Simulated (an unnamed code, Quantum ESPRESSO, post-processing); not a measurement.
# Calculated records

```cif
data_mgv10o
_symmetry_space_group_name_H-M 'P 1'
_symmetry_Int_Tables_number 1
_cell_length_a 2.9900
_cell_length_b 2.9900
_cell_length_c 34.7350
_cell_angle_alpha 90.000
_cell_angle_beta 90.000
_cell_angle_gamma 90.000
_cell_volume 310.53
loop_
_atom_site_label
_atom_site_type_symbol
_atom_site_fract_x
_atom_site_fract_y
_atom_site_fract_z
_atom_site_occupancy
V1 V 0.00000 0.00000 0.00000 1
V2 V 0.50000 0.50000 0.04304 1
V3 V 0.00000 0.00000 0.08608 1
V4 V 0.50000 0.50000 0.12912 1
V5 V 0.00000 0.00000 0.17216 1
V6 V 0.50000 0.50000 0.21520 1
V7 V 0.00000 0.00000 0.25824 1
V8 V 0.50000 0.50000 0.30128 1
V9 V 0.00000 0.00000 0.34432 1
V10 V 0.50000 0.50000 0.38736 1
O11 O 0.50000 0.50000 0.44782 1
Mg12 Mg 0.00000 0.00000 0.44782 1
O13 O 0.00000 0.00000 0.50914 1
Mg14 Mg 0.50000 0.50000 0.50914 1
V15 V 0.00000 0.00000 0.56960 1
V16 V 0.50000 0.50000 0.61264 1
V17 V 0.00000 0.00000 0.65568 1
V18 V 0.50000 0.50000 0.69872 1
V19 V 0.00000 0.00000 0.74176 1
V20 V 0.50000 0.50000 0.78480 1
V21 V 0.00000 0.00000 0.82784 1
V22 V 0.50000 0.50000 0.87088 1
V23 V 0.00000 0.00000 0.91392 1
V24 V 0.50000 0.50000 0.95696 1
_calc_subject '2 layers of MgO(001) between V(100) leads: ballistic transmission'
_calc_method 'plane-wave DFT, PBE, GBRV ultrasoft pseudopotentials (and 2 further levels or steps)'
_calc_program 'Quantum ESPRESSO 7.5, the unnamed code and post-processing'
_calc_settings_of_one_run 'cutoff 40 Ry, smearing, Marzari-Vanderbilt smearing, smearing width 0.01 Ry, SCF threshold 1.00e-7 Ry, gbrv-pbe-1.5 potentials, 8×8×1 k-mesh, mpi ranks 4, pools 4, omp threads 1, 2 layers'
_calc_notes 'This run has no spin polarisation, although V can carry a moment. The geometry is as built, not relaxed, and the leads are short.'
_calc_conductance_by_pwcond_in_doubt '0.0625 G₀'
_calc_conductance_by_dft '0.0519 G₀'
```

Wall times in the study that this comes from, which may hold more runs than are used here (PBE, MgV10O, 24 atoms), on shared hosts:

| program | run | k-mesh | cutoff | hardware | wall time |
| --- | --- | --- | --- | --- | --- |
| unnamed code | SCF and transmission | 8×8×1 | 420 eV | 4 threads of Arm Neoverse V1 | 33 s |

Each time is that of one step. Some steps read the files of earlier runs, which need not all be listed here.

[Logs are printed without paths, hosts, clocks, repeated set-up lines and the standing remarks that a program may print on its own settings, such as how far it seeks lower states.]

[Hosts, paths, dates, database ids (printed as entryN), source tags and the programs' standing remarks are cut or masked in the printed files.]

[Maps of the electrostatic potential energy from the unnamed code leave out the sawtooth potential of an applied field or a dipole correction, so their vacuum need not be flat; planar profiles and work functions include it.]
